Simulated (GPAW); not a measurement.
Records of electronic-structure calculations.

```
A Mo chain with an H atom bridging one bond: transmission at several levels
1.0
     9.00000    0.00000    0.00000
     0.00000    9.00000    0.00000
     0.00000    0.00000   31.70000
Mo H
14 1
Direct
  0.50000 0.50000 0.03549
  0.50000 0.50000 0.10647
  0.50000 0.50000 0.17744
  0.50000 0.50000 0.24842
  0.50000 0.50000 0.31940
  0.50000 0.50000 0.39038
  0.50000 0.50000 0.46136
  0.50000 0.50000 0.53864
  0.50000 0.50000 0.60962
  0.50000 0.50000 0.68060
  0.50000 0.50000 0.75158
  0.50000 0.50000 0.82256
  0.50000 0.50000 0.89353
  0.50000 0.50000 0.96451
  0.57094 0.50000 0.50000
# method: GPAW LCAO, PAW setups; Landauer transmission from Green's functions with principal layers (ASE), zero bias (and 1 further level or step)
# program: GPAW 26.7.0
# settings of one run: DZP basis, PBE, grid spacing 0.2 Å, smearing width 0.1 eV, energies (-2, 2, 0.05) eV, broadening 0.0001 eV, 1×1×3 SCF mesh, 10 k-points along the leads, period 11.25 Å, temperature 500 K, bias (0.1, 0.2, 0.5, 1, 1.5, 2) V
# cost: 6 runs, 34 min in all on 1 thread of Arm Neoverse N1, shared host (the runs of this entry)
# notes: The geometry was built from estimated bond lengths and not relaxed, so the numbers describe this model structure. The run had no spin polarisation, so a magnetic state, which chains and small molecules with open shells often have, wasn’t tested. The currents use the zero-bias T(E) throughout, which holds only while the bias is small against the distance to the nearest feature.
# conductance: 5.39 G₀
# transmission at the Fermi level, mean of the spins: 5.39
# thermopower: about 0 (under 1.5 μV/K)
```

[Logs are printed without paths, hosts, clocks, repeated set-up lines and the standing remarks that a program may print on its own settings, such as how far it seeks lower states.]

[Hosts, paths, dates, database ids (printed as entryN), source tags and the programs' standing remarks are cut or masked in the printed files.]
